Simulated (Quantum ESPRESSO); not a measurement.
## KNaSO4 (P-3m1): the O K absorption edge

Wanted: the O K-edge spectrum of KNaSO4 (P-3m1), site by site, with its photon-energy scale.

Calculated with Quantum ESPRESSO 7.5; X-ray absorption near-edge structure, plane-wave PAW LDA, one-electron final states by a Lanczos continued fraction.

### Step 1. Starting point

It takes space group P-3m1 (No. 164, trigonal). The conventional cell has a = 5.684 Å, b = 5.684 Å, c = 7.260 Å, α = 90.00°, β = 90.00°, γ = 120.00°. Nearest to K lie 10 O at 2.54 to 3.07 Å. S has 4 O at 1.46 to 1.51 Å nearest. Nearest to Na lie 6 O at 2.81 Å. Nearest to Na lie 6 O at 2.42 Å. Nearest to O lie 1 S at 1.46 Å and 1 K at 2.54 Å. Nearest to O lie 1 S at 1.51 Å and 2 Na at 2.42 to 2.81 Å and 3 K at 2.87 to 3.07 Å. Farther neighbours and most contacts between anions are not listed.

### Step 2. Ground state of the crystal

A plain self-consistent run shows whether there is a gap, which decides the set-up of the core-hole run.

File scf.in:

```
&control
   calculation='scf', prefix='x', pseudo_dir='../pp', outdir='tmp', tprnfor=.true.
/
&system
   ibrav=0, nat=14, ntyp=6, nbnd=59
   ecutwfc=62, ecutrho=360
   occupations='smearing', smearing='mv', degauss=0.015
/
&electrons
   conv_thr=1.4e-07, electron_maxstep=120
   mixing_beta=0.5
/
ATOMIC_SPECIES
K 1.0 K.lda-spn-kjpaw.UPF
S 1.0 S.lda-nl-kjpaw.UPF
Na 1.0 Na.lda-spnl-kjpaw.UPF
O3 1.0 O.lda-n-kjpaw.UPF
O4 1.0 O.lda-n-kjpaw.UPF
O 1.0 O.lda-n-kjpaw.UPF
CELL_PARAMETERS angstrom
  5.68383208 0.00000000 0.00000000
  -2.84191604 4.92234298 0.00000000
  0.00000000 0.00000000 7.25956800
ATOMIC_POSITIONS crystal
K    0.66666667 0.33333333 0.33570300
K    0.33333333 0.66666667 0.66429700
S    0.66666667 0.33333333 0.78453700
S    0.33333333 0.66666667 0.21546300
Na   0.00000000 0.00000000 0.00000000
Na   0.00000000 0.00000000 0.50000000
O3   0.33333333 0.66666667 0.01383500
O4   0.19010717 0.80989283 0.28860400
O    0.80989283 0.19010717 0.71139600
O    0.66666667 0.33333333 0.98616500
O    0.38021433 0.19010717 0.71139600
O    0.19010717 0.38021433 0.28860400
O    0.61978567 0.80989283 0.28860400
O    0.80989283 0.61978567 0.71139600
K_POINTS automatic
6 6 4 0 0 0
```

File K.lda-spn-kjpaw.ld1.in:

```
&input
   title='K', zed=19., rel=1, iswitch=3, dft='PZ',
   config='[Ar] 4s1 4p0 3d-1'
/
&inputp
   file_pseudopw='K.lda-spn-kjpaw.UPF', author='',
   lpaw=.true.,
   pseudotype=3,
   lloc=-1,
   rcloc=1.5,
   which_augfun='PSQ',
   rmatch_augfun_nc=.true.,
   nlcc=.true.,
   new_core_ps=.true.,
   rcore=1.0,
   tm=.true.,
   lgipaw_reconstruction=.true., use_paw_as_gipaw=.true.
/
6
3S  1  0  2.00  0.00  1.20  1.30  0.0
4S  2  0  1.00  0.00  1.20  1.30  0.0
3P  2  1  6.00  0.00  1.40  1.60  0.0
4P  3  1  0.00  0.00  1.40  1.60  0.0
3D  3  2  0.00  0.05  1.20  1.70  0.0
3D  3  2  0.00  1.00  1.20  1.70  0.0
```

File S.lda-nl-kjpaw.ld1.in:

```
&input
   title='S', zed=16., rel=1, iswitch=3, dft='PZ',
   config='[Ne] 3s2 3p4 3d-1'
/
&inputp
   file_pseudopw='S.lda-nl-kjpaw.UPF', author='',
   lpaw=.true.,
   pseudotype=3,
   lloc=2,
   which_augfun='PSQ',
   rmatch_augfun_nc=.true.,
   nlcc=.true.,
   new_core_ps=.true.,
   rcore=1.5,
   tm=.true.,
   lgipaw_reconstruction=.true., use_paw_as_gipaw=.true.
/
5
3S  1  0  2.00  0.00  1.50  1.70  0.0
3S  1  0  0.00  6.00  1.50  1.70  0.0
3P  2  1  4.00  0.00  1.50  1.70  0.0
3P  2  1  0.00  3.00  1.50  1.70  0.0
3D  3  2  0.00  1.50  1.60  1.60  0.0
```

File Na.lda-spnl-kjpaw.ld1.in:

```
&input
   title='Na', zed=11., rel=1, iswitch=3, dft='PZ',
   config='[Ne] 3s1 3p0'
/
&inputp
   file_pseudopw='Na.lda-spnl-kjpaw.UPF', author='',
   lpaw=.true.,
   pseudotype=3,
   lloc=-1,
   rcloc=1.0,
   which_augfun='PSQ',
   rmatch_augfun_nc=.true.,
   nlcc=.true.,
   new_core_ps=.true.,
   rcore=0.7,
   tm=.true.,
   lgipaw_reconstruction=.true., use_paw_as_gipaw=.true.
/
4
2S  1  0  2.00  0.00  1.00  1.25  0.0
3S  2  0  1.00  0.00  1.00  1.25  0.0
2P  2  1  6.00  0.00  0.90  1.30  0.0
3P  2  1  0.00 -1.80  0.90  1.30  0.0
```

File O.lda-n-kjpaw.ld1.in:

```
&input
   title='O', zed=8., rel=1, iswitch=3, dft='PZ',
   config='[He] 2s2 2p4'
/
&inputp
   file_pseudopw='O.lda-n-kjpaw.UPF', author='',
   lpaw=.true.,
   pseudotype=3,
   lloc=-1,
   rcloc=1.1,
   which_augfun='PSQ',
   rmatch_augfun_nc=.true.,
   nlcc=.true.,
   new_core_ps=.true.,
   rcore=0.7,
   tm=.true.,
   lgipaw_reconstruction=.true., use_paw_as_gipaw=.true.
/
4
2S  1  0  2.00  0.00  1.00  1.30  0.0
2S  1  0  0.00  1.00  1.00  1.30  0.0
2P  2  1  4.00  0.00  0.90  1.35  0.0
2P  2  1  0.00  0.05  0.90  1.35  0.0
```

The run is started by

```sh
$ OMP_NUM_THREADS=1 mpirun --oversubscribe --bind-to none -np 4 pw.x -nk 4 -in scf.in > scf.out
```

The log of the run:

```text
     [... banner and references ...]
using ibrav=0 with symmetry is DISCOURAGED, use correct ibrav instead

     G-vector sticks info
     --------------------

     Using Slab Decomposition

     bravais-lattice index     =            0
     lattice parameter (alat)  =      10.7409  a.u.
     unit-cell volume          =    1370.6308 (a.u.)^3
     number of atoms/cell      =           14
     number of atomic types    =            6
     number of electrons       =        96.00
     number of Kohn-Sham states=           59
     kinetic-energy cutoff     =      62.0000  Ry
     charge density cutoff     =     360.0000  Ry
     scf convergence threshold =      1.4E-07
     mixing beta               =       0.5000
     number of iterations used =            8  plain     mixing
     Exchange-correlation= SLA  PZ   NOGX NOGC
                           (   1   1   0   0   0   0   0)

     celldm(1)=  10.740886  celldm(2)=   0.000000  celldm(3)=   0.000000
     celldm(4)=   0.000000  celldm(5)=   0.000000  celldm(6)=   0.000000

     crystal axes: (cart. coord. in units of alat)
               a(1) = (   1.000000   0.000000   0.000000 )
               a(2) = (  -0.500000   0.866025   0.000000 )
               a(3) = (   0.000000   0.000000   1.277231 )

     reciprocal axes: (cart. coord. in units 2 pi/alat)
               b(1) = (  1.000000  0.577350 -0.000000 )
               b(2) = (  0.000000  1.154701  0.000000 )
               b(3) = (  0.000000 -0.000000  0.782944 )

     ../pp/K.lda-spn-kjpaw.UPF
     Pseudo is Projector augmented-wave + core cor, Zval =  9.0
     Shape of augmentation charge: PSQ
     Using radial grid of 1165 points,  6 beta functions with:
                l(1) =   0
                l(2) =   0
                l(3) =   1
                l(4) =   1
                l(5) =   2
[...]
Q(r) pseudized with 0 coefficients

     ../pp/S.lda-nl-kjpaw.UPF
     Pseudo is Projector augmented-wave + core cor, Zval =  6.0
     Shape of augmentation charge: PSQ
     Using radial grid of 1151 points,  4 beta functions with:
[...]
Q(r) pseudized with 0 coefficients

     PseudoPot. #3 for Na:     Pseudo is Projector augmented-wave + core cor, Zval =  9.0

     ../pp/O.lda-n-kjpaw.UPF
     Pseudo is Projector augmented-wave + core cor, Zval =  6.0
     Shape of augmentation charge: PSQ
     Using radial grid of 1095 points,  4 beta functions with:
[...]
Q(r) pseudized with 0 coefficients

     ../pp/O.lda-n-kjpaw.UPF
     Pseudo is Projector augmented-wave + core cor, Zval =  6.0
     Shape of augmentation charge: PSQ
     Using radial grid of 1095 points,  4 beta functions with:
[...]
Q(r) pseudized with 0 coefficients

     ../pp/O.lda-n-kjpaw.UPF
     Pseudo is Projector augmented-wave + core cor, Zval =  6.0
     Shape of augmentation charge: PSQ
     Using radial grid of 1095 points,  4 beta functions with:
[...]
l(2) =   0
                l(3) =   1
                l(4) =   1
     Q(r) pseudized with 0 coefficients

     atomic species   valence    mass     pseudopotential
     K                 9.00     1.00000     K ( 1.00)
     S                 6.00     1.00000     S ( 1.00)
     Na                9.00     1.00000     Na( 1.00)
     O3                6.00     1.00000     O ( 1.00)
     O4                6.00     1.00000     O ( 1.00)
     O                 6.00     1.00000     O ( 1.00)

      2 Sym. Ops. (no inversion) found

   Cartesian axes

     site n.     atom                  positions (alat units)
         1        K      tau(   1) = (   0.5000000   0.2886751   0.4287704  )
         2        K      tau(   2) = (  -0.0000000   0.5773503   0.8484609  )
         3        S      tau(   3) = (   0.5000000   0.2886751   1.0020352  )
[...]
Starting wfcs are   66 randomized atomic wfcs
     Checking if some PAW data can be deallocated...

     per-process dynamical memory:   277.1 Mb

     Self-consistent Calculation

     iteration #  1     ecut=    62.00 Ry     beta= 0.50
     Davidson diagonalization with overlap
     ethr =  1.00E-02,  avg # of iterations =  5.0

     total energy              =    -887.86119159 Ry
     estimated scf accuracy    <       3.36529764 Ry

     iteration #  2     ecut=    62.00 Ry     beta= 0.50
     Davidson diagonalization with overlap
     ethr =  3.51E-03,  avg # of iterations =  5.0

     total energy              =    -889.24039721 Ry
     estimated scf accuracy    <       1.03854426 Ry

     iteration #  3     ecut=    62.00 Ry     beta= 0.50
     Davidson diagonalization with overlap
     ethr =  1.08E-03,  avg # of iterations =  2.1

     total energy              =    -889.32866244 Ry
     estimated scf accuracy    <       0.11427417 Ry

     iteration #  4     ecut=    62.00 Ry     beta= 0.50
     Davidson diagonalization with overlap
     c_bands:  1 eigenvalues not converged
     ethr =  1.19E-04,  avg # of iterations = 16.3

     total energy              =    -889.42726942 Ry
     estimated scf accuracy    <       0.07949652 Ry

     iteration #  5     ecut=    62.00 Ry     beta= 0.50
     Davidson diagonalization with overlap
     ethr =  8.28E-05,  avg # of iterations =  2.7

     total energy              =    -889.42751210 Ry
     estimated scf accuracy    <       0.01267384 Ry

[...]
c_bands:  1 eigenvalues not converged
[...]
total energy              =    -889.43748072 Ry
[...]
iteration # 10     ecut=    62.00 Ry     beta= 0.50
     Davidson diagonalization with overlap
     ethr =  2.19E-07,  avg # of iterations =  4.4

     total energy              =    -889.43755189 Ry
     estimated scf accuracy    <       0.00001387 Ry

     iteration # 11     ecut=    62.00 Ry     beta= 0.50
     Davidson diagonalization with overlap
     ethr =  1.45E-08,  avg # of iterations =  4.9

     total energy              =    -889.43755478 Ry
     estimated scf accuracy    <       0.00000693 Ry

     iteration # 12     ecut=    62.00 Ry     beta= 0.50
     Davidson diagonalization with overlap
     ethr =  7.22E-09,  avg # of iterations =  4.4

     End of self-consistent calculation

          k = 0.0000 0.0000 0.0000 ( 11321 PWs)   bands (ev):

   -46.2674 -45.8015 -24.1331 -24.1078 -19.5315 -19.5099 -18.7504 -18.7504
   -18.7336 -18.3256 -18.3256 -18.2917 -15.3306 -15.2571 -15.1457 -15.1457
   -15.1352 -15.1352  -7.9626  -7.9552  -7.9552  -7.8874  -7.8874  -7.8541
    -5.5128  -5.2299  -2.7850  -2.7850  -2.7722  -2.7355  -2.7354  -2.5793
     0.2012   0.2342   0.2342   0.2636   0.2636   0.6676   0.6676   0.8748
     1.0880   1.0880   2.6469   2.6900   2.6900   2.7101   2.7102   2.7261
     7.6066   9.9858  10.2638  10.4575  10.4576  11.0751  11.2054  11.2056
    11.5791  11.5792  12.1981

     [... bands of 46 further k-points ...]

     the Fermi energy is     6.5968 ev

!    total energy              =    -889.43755662 Ry
     total all-electron energy =     -5838.869014 Ry
     estimated scf accuracy    <       0.00000009 Ry
     smearing contrib. (-TS)   =      -0.00000000 Ry
     internal energy E=F+TS    =    -889.43755662 Ry

     The total energy is F=E-TS. E is the sum of the following terms:
     one-electron contribution =    -302.83630044 Ry
     hartree contribution      =     199.81588211 Ry
     xc contribution           =    -120.89477771 Ry
     ewald contribution        =    -375.50169018 Ry
     one-center paw contrib.   =    -290.02067040 Ry

     convergence has been achieved in  12 iterations

     Forces acting on atoms (cartesian axes, Ry/au):

     atom    1 type  1   force =    -0.00000063    0.00000036   -0.00536197
     atom    2 type  1   force =    -0.00000109    0.00000063    0.00535963
     atom    3 type  2   force =    -0.00000030    0.00000017   -0.00663206
     atom    4 type  2   force =     0.00000251   -0.00000145    0.00663170
     atom    5 type  3   force =    -0.00000191    0.00000110   -0.00000101
[...]
atom   12 type  6   force =     0.00000223    0.00523046    0.00179751
     atom   13 type  6   force =    -0.00452859   -0.00261716    0.00179751
     atom   14 type  6   force =     0.00000024   -0.00522722   -0.00179962

     Total force =     0.018139     Total SCF correction =     0.000669

     XML data file, charge density, pseudopotentials, collected wavefunctions

=------------------------------------------------------------------------------=
   JOB DONE.
=------------------------------------------------------------------------------=
```

It took 2.3 min on 4 MPI ranks of Intel Xeon 6975P-C (Granite Rapids), shared host; peak memory 0.47 GiB.

Absorbing atoms carry a label of their own (element plus a letter or digit), as the spectrum program needs them as separate species.

The mesh shows a gap of 4.81 eV, so the hole is first treated in a charged cell, without the excited electron.

### Step 3. Spectrum without a core hole, O atom 7

Without a hole the spectrum is the empty density of states of the right symmetry on the absorber, weighted by matrix elements. It needs only the small cell and serves as the baseline.

The absorber has 1 S at 1.46 Å (terminal, site symmetry 3m).

File xspectra.in:

```
&input_xspectra
   calculation='xanes_dipole', edge='K'
   prefix='x', outdir='tmp', xiabs=4, xe0=5.2017
   xonly_plot=.false., x_save_file='xanes.sav'
   xniter=3000, xcheck_conv=20, xerror=0.005
   xcoordcrys=.false., xepsilon(1)=1, xepsilon(2)=0, xepsilon(3)=0
/
&plot
   xnepoint=413, xemin=-10, xemax=45, terminator=.true., cut_occ_states=.true.
   xgamma=0.4
/
&pseudos
   filecore='../O.wfc'
/
&cut_occ
   cut_desmooth=0.1, cut_stepl=0.05, cut_stepu=0.05, cut_ierror=1e-5
/
5 5 3 0 0 0
```

The run is started by

```sh
$ OMP_NUM_THREADS=1 mpirun --oversubscribe --bind-to none -np 4 xspectra.x -nk 4 -in xspectra.in > xspectra.out
```

The log of the run:

```text
     [... banner and references ...]
Reading input_file

     calculation: xanes_dipole

     xepsilon  [cartesian coordinates]:   1.000000   0.000000   0.000000

     xonly_plot: FALSE
        => complete calculation: Lanczos + spectrum plot

     filecore (core-wavefunction file): ../O.wfc

     main plot parameters:
        cut_occ_states: TRUE
        gamma_mode:  constant
        -> using xgamma [eV]:  0.40
        xemin [eV]: -10.00
        xemax [eV]:  45.00
        xnepoint:  413
        xe0 [eV]:   5.201700 (energy zero read in input file)

[...]
Results of STEP 1 successfully written in x_save_file
     x_save_file name:
     ->  xanes.sav
     x_save_file version:  2

     ... End STEP 1 ...

     ... Begin STEP 2 ...

     The spectrum is calculated using the following parameters:
        xe0 [eV]:    5.2017
        the occupied states are elimintate from the spectrum
        xemin [eV]: -10.00
        xemax [eV]:  45.00
        xnepoint:  413
        constant broadening parameter [eV]:    0.400
        Core level energy [eV]:  -543.1
         (from electron binding energy of neutral atoms in X-ray data booklet)

     Cross-section successfully written in xanes.dat

     ... End STEP 2 ...

                                END JOB XSpectra
```

Elapsed: 4.8 min, on 4 MPI ranks; peak memory 0.25 GiB; 19 min of CPU time.

The O K spectrum, O atom 7, no core hole (energy from the lowest empty level; intensity scaled to a mean of 1 over the first 20 eV; the points at xe0, where the cut of filled states can leave a spike, are interpolated; polarised curves are means over the symmetry-equivalent atoms):

| E (eV) | isotropic | ε ⊥ c | ε ∥ c |
| --- | --- | --- | --- |
| -2.0 | 0.04 | 0.04 | 0.05 |
| -1.0 | 0.06 | 0.05 | 0.07 |
| 0.0 | 0.10 | 0.09 | 0.13 |
| 1.0 | 0.24 | 0.21 | 0.30 |
| 2.0 | 0.60 | 0.52 | 0.75 |
| 3.0 | 1.18 | 1.08 | 1.39 |
| 4.0 | 2.30 | 2.18 | 2.55 |
| 5.0 | 2.60 | 1.89 | 4.01 |
| 6.0 | 1.93 | 2.04 | 1.71 |
| 7.0 | 1.56 | 1.29 | 2.08 |
| 8.0 | 1.17 | 0.88 | 1.74 |
| 9.0 | 0.92 | 0.71 | 1.33 |
| 10.0 | 0.93 | 0.86 | 1.07 |
| 11.0 | 0.73 | 0.80 | 0.58 |
| 12.0 | 0.80 | 0.94 | 0.51 |
| 13.0 | 0.71 | 0.76 | 0.61 |
| 14.0 | 0.86 | 1.03 | 0.52 |
| 15.0 | 0.63 | 0.69 | 0.51 |
| 16.0 | 0.60 | 0.65 | 0.48 |
| 17.0 | 0.66 | 0.74 | 0.49 |
| 18.0 | 0.57 | 0.59 | 0.53 |
| 19.0 | 0.66 | 0.58 | 0.81 |
| 20.0 | 0.74 | 0.61 | 1.02 |
| 21.0 | 1.08 | 1.02 | 1.19 |
| 22.0 | 0.95 | 0.88 | 1.09 |
| 23.0 | 0.76 | 0.72 | 0.83 |
| 24.0 | 0.73 | 0.63 | 0.93 |
| 25.0 | 0.77 | 0.58 | 1.16 |
| 26.0 | 0.76 | 0.40 | 1.47 |
| 27.0 | 0.79 | 0.45 | 1.47 |
| 28.0 | 0.67 | 0.46 | 1.07 |
| 29.0 | 0.65 | 0.54 | 0.86 |
| 30.0 | 0.66 | 0.60 | 0.80 |
| 31.0 | 0.65 | 0.61 | 0.71 |
| 32.0 | 0.60 | 0.55 | 0.70 |

Main maxima below 24 eV (height): 4.8 eV (2.80), 10.2 eV (0.93), 11.8 eV (0.82), 14.4 eV (0.90), 17.2 eV (0.68) and 21.4 eV (1.16). A K edge sees empty p states on the absorber.

### Step 4. Another broadening

The final state's lifetime shortens with energy, so measured features broaden above the edge; the saved Lanczos coefficients are redrawn with a width that grows.

File xspectra_plot.in:

```
&input_xspectra
   calculation='xanes_dipole', edge='K'
   prefix='x', outdir='tmp', xiabs=4, xe0=5.2017
   xonly_plot=.true., x_save_file='xanes.sav'
   xniter=3000, xcheck_conv=20, xerror=0.005
   xcoordcrys=.false., xepsilon(1)=1, xepsilon(2)=0, xepsilon(3)=0
/
&plot
   xnepoint=413, xemin=-10, xemax=45, terminator=.true., cut_occ_states=.true.
   gamma_mode='variable', gamma_energy(1)=4, gamma_energy(2)=25, gamma_value(1)=0.3, gamma_value(2)=2.5
/
&pseudos
   filecore='../O.wfc'
/
&cut_occ
   cut_desmooth=0.1, cut_stepl=0.05, cut_stepu=0.05, cut_ierror=1e-5
/
5 5 3 0 0 0
```

The run is started by

```sh
$ OMP_NUM_THREADS=1 xspectra.x -in xspectra_plot.in > xspectra_plot.out
```

The log of the run:

```text
     [... banner and references ...]
Reading input_file
     -------------------------------------------------------------------------

     calculation: xanes_dipole

     xonly_plot: TRUE
        => only the spectrum plot

     main plot parameters:
        cut_occ_states: TRUE
        gamma_mode:  variable
        -> first, constant up to point ( 4.00, 0.30) [eV]
        -> then, linear up to point (25.00, 2.50) [eV]
        -> finally, constant up to xemax
        xemin [eV]: -10.00
        xemax [eV]:  45.00
        xnepoint:  413
[...]
xemin [eV]: -10.00
        xemax [eV]:  45.00
        xnepoint:  413
        energy-dependent broadening parameter:
         -> first, constant up to point ( 4.00, 0.30) [eV]
         -> then, linear up to point (25.00, 2.50) [eV]
         -> finally, constant up to xemax
        Core level energy [eV]:  -543.1
         (from electron binding energy of neutral atoms in X-ray data booklet)

     Cross-section successfully written in xanes.dat

     -------------------------------------------------------------------------
                                END JOB XSpectra
     -------------------------------------------------------------------------
[key lines of the parts left out:]
Fermi level [eV]:   2.7968
```

Wall time 3.9 s (1 MPI rank); peak memory 0.05 GiB.

With a Lorentzian half width 0.3 eV up to 4 eV, rising linearly to 2.5 eV at 25 eV (counted from xe0, 2.4 eV below the zero used here), the maxima are 4.7 eV (2.45) and 21.4 eV (0.80).

(Continued in part 2 of 4.)

[Banner, clock and machine lines of the logs are left out without a mark of their own.]

[Logs are printed without paths, hosts, clocks, repeated set-up lines and the standing remarks that a program may print on its own settings, such as how far it seeks lower states.]

[Hosts, paths, dates, database ids (printed as entryN), source tags and the programs' standing remarks are cut or masked in the printed files.]

[Lists of maxima count a maximum above −3 eV only where it reaches 4 % of the highest in the window and stands out from its surroundings by 2 % of it (1.5 % where it reaches 55 %); shoulders and weaker maxima are passed over, and of the rest the first, up to two pre-edge ones and the few strongest are named.]
